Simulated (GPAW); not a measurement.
**Near-edge structure at the As K edge of zinc-blende (AlAs)₁₋ₓ(InAs)ₓ at x = 1**

Aim: the As K edge in zinc-blende (AlAs)₁₋ₓ(InAs)ₓ at x = 1, one member of a composition series.

Method: X-ray absorption from dipole matrix elements to empty bands, plane-wave PAW LDA, in GPAW 26.7.0.

## Step 1: Set-up

The structure is cubic, space group F-43m (No. 216). Conventional cell: a = 6.058 Å, b = 6.058 Å, c = 6.058 Å, α = 90.00°, β = 90.00°, γ = 90.00°. In has 4 As at 2.62 Å nearest. As has 4 In at 2.62 Å nearest. 16-atom zinc-blende cell, 8 of 8 Al sites taken by In at random, lattice constants typed for the ends and interpolated (Vegard). Farther neighbours are not listed.

Structure file:

```xyz
16
Lattice="0.0000 6.0580 6.0580 6.0580 0.0000 6.0580 6.0580 6.0580 0.0000" Properties=species:S:1:pos:R:3 pbc="T T T"
In    0.0000    0.0000    0.0000
As    1.5145    1.5145    1.5145
In    3.0290    3.0290    0.0000
As    4.5435    4.5435    1.5145
In    3.0290    0.0000    3.0290
As    4.5435    1.5145    4.5435
In    6.0580    3.0290    3.0290
As    7.5725    4.5435    4.5435
In    0.0000    3.0290    3.0290
As    1.5145    4.5435    4.5435
In    3.0290    6.0580    3.0290
As    4.5435    7.5725    4.5435
In    3.0290    3.0290    6.0580
As    4.5435    4.5435    7.5725
In    6.0580    6.0580    6.0580
As    7.5725    7.5725    7.5725
```

## Step 2: Ground state of the crystal

The ground state comes first: it tells whether the system has a gap, which decides how the excited electron is treated.

Contents of scf.py:

```python
import numpy as np
from ase import Atoms
from ase.parallel import parprint, paropen
from gpaw import GPAW, PW, FermiDirac, Mixer, MixerDif, setup_paths
from gpaw.test import gen
setup_paths.insert(0, '.')
gen('As', name='nch1s', xcname='LDA', corehole=(1, 0, 0), write_xml=True)
from gpaw.mpi import world
world.barrier()

atoms = Atoms('InAsInAsInAsInAsInAsInAsInAsInAs',
    cell=[[0, 6.058, 6.058],
     [6.058, 0, 6.058],
     [6.058, 6.058, 0]],
    scaled_positions=[[0, 0, 0],
     [0.125, 0.125, 0.125],
     [0, 0, 0.5],
     [0.125, 0.125, 0.625],
     [0, 0.5, 0],
     [0.125, 0.625, 0.125],
     [0, 0.5, 0.5],
     [0.125, 0.625, 0.625],
     [0.5, 0, 0],
     [0.625, 0.125, 0.125],
     [0.5, 0, 0.5],
     [0.625, 0.125, 0.625],
     [0.5, 0.5, 0],
     [0.625, 0.625, 0.125],
     [0.5, 0.5, 0.5],
     [0.625, 0.625, 0.625]],
    pbc=True)
atoms.calc = calc = GPAW(legacy_gpaw=True, mode=PW(400, force_complex_dtype=True), xc='LDA', setups={1: 'nch1s'},
    kpts={'size': (4, 4, 4), 'gamma': True}, occupations=FermiDirac(0.05),
    charge=0, mixer=Mixer(0.1, 5, 50), maxiter=150,
    convergence={'density': 0.0001, 'eigenstates': 1e-6}, txt='scf.txt')
energy = atoms.get_potential_energy() + calc.get_reference_energy()
ef = calc.get_fermi_level()
out = dict(energy=energy, fermi=ef, forces=atoms.get_forces().tolist())
parprint(f'all-electron energy {energy:.4f} eV, Fermi level {ef:.4f} eV')
ev = np.array([[calc.get_eigenvalues(k, s) for k in range(len(calc.get_ibz_k_points()))] for s in range(calc.get_number_of_spins())])
out['homo'], out['lumo'], out['counts'] = ev[ev < ef].max(), ev[ev > ef].min(), sorted(set((ev < ef).sum((0, 2)).tolist()))
out['filled'] = (ev[:, 0] < ef).sum(1).tolist()
import json
with paropen('out.json', 'w') as f:
    json.dump(out, f)
```

Run with:

```bash
$ OMP_NUM_THREADS=1 mpirun -n 4 gpaw python scf.py
```

Numbers of over 12 decimals in the logs are rounded to 6 here.

Output:

```text
Input parameters:
  convergence: {density: 0.0001,
                eigenstates: 1e-06}
  kpts: {gamma: True,
         size: (4, 4, 4)}
  maxiter: 150
  mixer: {backend: pulay,
          beta: 0.1,
          method: separate,
          nmaxold: 5,
          weight: 50}
  mode: {ecut: 400.0,
         force_complex_dtype: True,
         name: pw}
  occupations: {fixmagmom: False,
                name: fermi-dirac,
                width: 0.05}
  setups: {1: nch1s}

Initialize ...

[... PAW data sets ...]

Reference energy: -1770033.585955  # eV

Spin-paired calculation

[... convergence settings ...]
Symmetries present (total): 6
  [... symmetry matrices ...]

64 k-points: 4 x 4 x 4 Monkhorst-Pack grid + [1/8,1/8,1/8]
13 k-points in the irreducible part of the Brillouin zone
       k-points in crystal coordinates                weights
   0:     0.00000000    0.00000000    0.00000000          1/64
   1:     0.25000000    0.00000000   -0.25000000          6/64
   2:     0.25000000    0.00000000    0.00000000          6/64
   3:     0.25000000    0.25000000   -0.25000000          6/64
   4:     0.25000000    0.25000000    0.00000000          6/64
   5:     0.25000000    0.25000000    0.25000000          2/64
   6:     0.50000000    0.00000000    0.00000000          3/64
   7:     0.50000000    0.25000000   -0.25000000          6/64
   8:     0.50000000    0.25000000    0.00000000         12/64
   9:     0.50000000    0.25000000    0.25000000          6/64
          ...
  12:     0.50000000    0.50000000    0.50000000          1/64

Wave functions: Plane wave expansion
  Cutoff energy: 400.000 eV
  Number of coefficients (min, max): 7991, 8144
  Pulay-stress correction: 0.000000 eV/Ang^3 (de/decut=0.000000)
  Using FFTW library
  Wavefunction extrapolation:
    Improved wavefunction reuse through dual PAW basis

Occupation numbers: Fermi-Dirac:
  width: 0.0500  # eV

Eigensolver
   Davidson(niter=2)

Densities:
  Coarse grid: 40*40*40 grid
  Fine grid: 80*80*80 grid
  Total Charge: 0.000000

Density mixing:
  Method: separate
  Backend: pulay
  Linear mixing parameter: 0.1
  old densities: 5
  Width of damping distribution: 1.1
  Damping of long wavelength oscillations: 50

[... Hamiltonian set-up ...]
Number of atoms: 16
Number of atomic orbitals: 104
Number of bands in calculation: 91
Number of valence electrons: 144
Bands to converge: occupied

... initialized

Initializing position-dependent things.

Density initialized from atomic densities
Creating initial wave functions:
  91 bands from LCAO basis set

                              As
                     As
                         In
                       As
                In
             As             As
                  In
                   As
         In             In
                     As
              In
            As
                In
       In

Atomic positions and initial magnetic moments

Positions:
   0 In     0.000000    0.000000    0.000000    ( 0.0000,  0.0000,  0.0000)
   1 As     1.514500    1.514500    1.514500    ( 0.0000,  0.0000,  0.0000)
   2 In     3.029000    3.029000    0.000000    ( 0.0000,  0.0000,  0.0000)
   3 As     4.543500    4.543500    1.514500    ( 0.0000,  0.0000,  0.0000)
   4 In     3.029000    0.000000    3.029000    ( 0.0000,  0.0000,  0.0000)
   5 As     4.543500    1.514500    4.543500    ( 0.0000,  0.0000,  0.0000)
   6 In     6.058000    3.029000    3.029000    ( 0.0000,  0.0000,  0.0000)
[...]
13 As     4.543500    4.543500    7.572500    ( 0.0000,  0.0000,  0.0000)
  14 In     6.058000    6.058000    6.058000    ( 0.0000,  0.0000,  0.0000)
  15 As     7.572500    7.572500    7.572500    ( 0.0000,  0.0000,  0.0000)

Unit cell:
           periodic     x           y           z      points  spacing
  1. axis:    yes    0.000000    6.058000    6.058000    40     0.1749
  2. axis:    yes    6.058000    0.000000    6.058000    40     0.1749
  3. axis:    yes    6.058000    6.058000    0.000000    40     0.1749

  Lengths:   8.567306   8.567306   8.567306
  Angles:   60.000000  60.000000  60.000000

Effective grid spacing dv^(1/3) = 0.1908

iter:   1   -74.953437
iter:   2   -74.241260   -2.13  -1.18
iter:   3   -73.057182   -1.75  -1.25
iter:   4   -73.004019   -3.37  -1.62
iter:   5   -72.961268   -3.14  -1.75
iter:   6   -72.950608c  -3.59  -2.59
iter:   7   -72.949048c  -4.68  -2.59
iter:   8   -72.947656c  -5.12  -2.86
iter:   9   -72.947580c  -5.75  -3.20
iter:  10   -72.947291c  -5.49  -3.22
iter:  11   -72.947290c  -6.66c -4.05c

Converged after 11 iterations.

Dipole moment: (-25.019866, -25.019866, -25.019866) |e|*Ang

Energy contributions relative to reference atoms: (reference = -1770033.585955)

Kinetic:       +192.891254
Potential:     -180.183887
External:        +0.000000
XC:             -88.020817
Entropy (-ST):   -0.004272
Local:           +2.368296
SIC:             +0.000000
--------------------------
Free energy:    -72.949426
Extrapolated:   -72.947290

Showing only first 2 kpts
 Kpt  Band  Eigenvalues  Occupancy
  0    70      4.48661    1.43750
  0    71      4.48662    1.43749
  0    72      4.48662    1.43749
  0    73      5.25699    0.00000

  1    70      3.36729    2.00000
  1    71      4.23835    1.99456
  1    72      6.13375    0.00000
  1    73      6.37542    0.00000

Fermi level: 4.53353

No gap
No difference between direct/indirect transitions

Forces in eV/Ang:
  0 In    0.00006    0.00006    0.00006
  1 As   -0.00001   -0.00001   -0.00001
  2 In   -0.00003   -0.00003    0.00008
  3 As   -0.00000   -0.00000   -0.00001
  4 In   -0.00003    0.00008   -0.00003
  5 As   -0.00000   -0.00001   -0.00000
  6 In    0.00003   -0.00001   -0.00001
[...]
13 As    0.00002    0.00002   -0.00004
 14 In    0.00004    0.00004    0.00004
 15 As   -0.00004   -0.00004   -0.00004
Scalar-relativistic atomic LDA calculation for As (Arsenic, Z=33)
Core hole in 1s state (1s occupation: 2.0)
600 radial gridpoints.
|------------------------------------------------|
|------------------------------------------------|
[... the atom generator's iteration count ...]

Energy contributions:
-------------------------
Kinetic:    +2298.810624
XC:           -80.495842
Potential:  -4475.454781
-------------------------
Total:      -2257.139999

state      eigenvalue         ekin         rmax
-----------------------------------------------
1s^2.0 :  -429.649646   549.714764        0.030
2s^2.0 :   -54.524652   106.313752        0.170
2p^6.0 :   -47.885737   103.662753        0.136
3s^2.0 :    -6.960589    24.669262        0.522
3p^6.0 :    -4.903404    22.221985        0.521
3d^10.0:    -1.502997    17.049353        0.475
4s^2.0 :    -0.539904     3.098002        1.606
4p^3.0 :    -0.196323     1.805704        1.971
-----------------------------------------------
(units: Bohr and Hartree)

Generating PAW setup
Kinetic energy of the core from tauc = 2313.918695
Cutoffs:
rc(s)=2.000
rc(p)=2.000
rc(d)=2.000
rc(vbar)=1.800
rc(comp)=2.000
rc(nct)=2.000

Kinetic energy of the core states: 2287.197508
Charge: 0.0
Core electrons: 28.0
Valence electrons: 5.0
Pseudo-core charge: 1.220635
Shape function alpha=2.500
Pseudo-electron charge 6.693983
state    eigenvalue         norm
--------------------------------
4s(2) :    -0.539904     1.201804
*s    :     0.460096
4p(3) :    -0.196323     1.023247
*p    :     0.803677
*d    :     0.000000
--------------------------------

Diagonalizing with gridspacing h=0.050

state   all-electron     PAW
-------------------------------
4s:      -0.539904    -0.540221
4p:      -0.196323    -0.196570
*d:                    0.036990
*f:                    0.071517
-------------------------------
all-electron energy -1770106.5332 eV, Fermi level 4.5335 eV
```

Elapsed: 60 s, on 4 MPI ranks of Arm Neoverse V2, shared host; peak memory 0.38 GiB.

The mesh shows no gap, so the system is treated as a metal and the core electron is put at the Fermi level (neutral cell).

## Step 3: Reference energy of the cell

The photon energy needs a difference of total energies, so the cell and mesh of the coming hole run are first run without a hole.

scf.py, as its differences from that of step 2:

```diff
@@ -32,3 +32,3 @@
 atoms.calc = calc = GPAW(legacy_gpaw=True, mode=PW(400, force_complex_dtype=True), xc='LDA', setups={1: 'nch1s'},
-    kpts={'size': (4, 4, 4), 'gamma': True}, occupations=FermiDirac(0.05),
+    kpts={'size': (3, 3, 3), 'gamma': True}, occupations=FermiDirac(0.1),
     charge=0, mixer=Mixer(0.1, 5, 50), maxiter=150,
```

Output:

```text
Input parameters:
  convergence: {density: 0.0001,
                eigenstates: 1e-06}
  kpts: {gamma: True,
         size: (3, 3, 3)}
  maxiter: 150
  mixer: {backend: pulay,
          beta: 0.1,
          method: separate,
          nmaxold: 5,
          weight: 50}
  mode: {ecut: 400.0,
         force_complex_dtype: True,
         name: pw}
  occupations: {fixmagmom: False,
                name: fermi-dirac,
[...]
4s(2) :    -0.539904     1.201804
*s    :     0.460096
4p(3) :    -0.196323     1.023247
*p    :     0.803677
*d    :     0.000000
--------------------------------

Diagonalizing with gridspacing h=0.050

state   all-electron     PAW
-------------------------------
4s:      -0.539904    -0.540221
4p:      -0.196323    -0.196570
*d:                    0.036990
*f:                    0.071517
-------------------------------
all-electron energy -1770106.4022 eV, Fermi level 4.6036 eV
[key lines of the parts left out:]
Converged after 12 iterations.
Dipole moment: (-24.987568, -24.987568, -24.987568) |e|*Ang
Free energy:    -72.828162
Fermi level: 4.60358
```

Elapsed: 28 s, on 4 MPI ranks; peak memory 0.28 GiB; 1.9 min of CPU time.

Reference energy: -1770106.402 eV with the cores included.

[end of part 1 of 2]

[Banner, clock and machine lines of the logs are left out without a mark of their own.]

[Logs are printed without paths, hosts, clocks, repeated set-up lines and the standing remarks that a program may print on its own settings, such as how far it seeks lower states.]

[Hosts, paths, dates, database ids (printed as entryN), source tags and the programs' standing remarks are cut or masked in the printed files.]

[Lists of maxima count a maximum above −3 eV only where it reaches 4 % of the highest in the window and stands out from its surroundings by 2 % of it (1.5 % where it reaches 55 %); shoulders and weaker maxima are passed over, and of the rest the first, up to two pre-edge ones and the few strongest are named.]
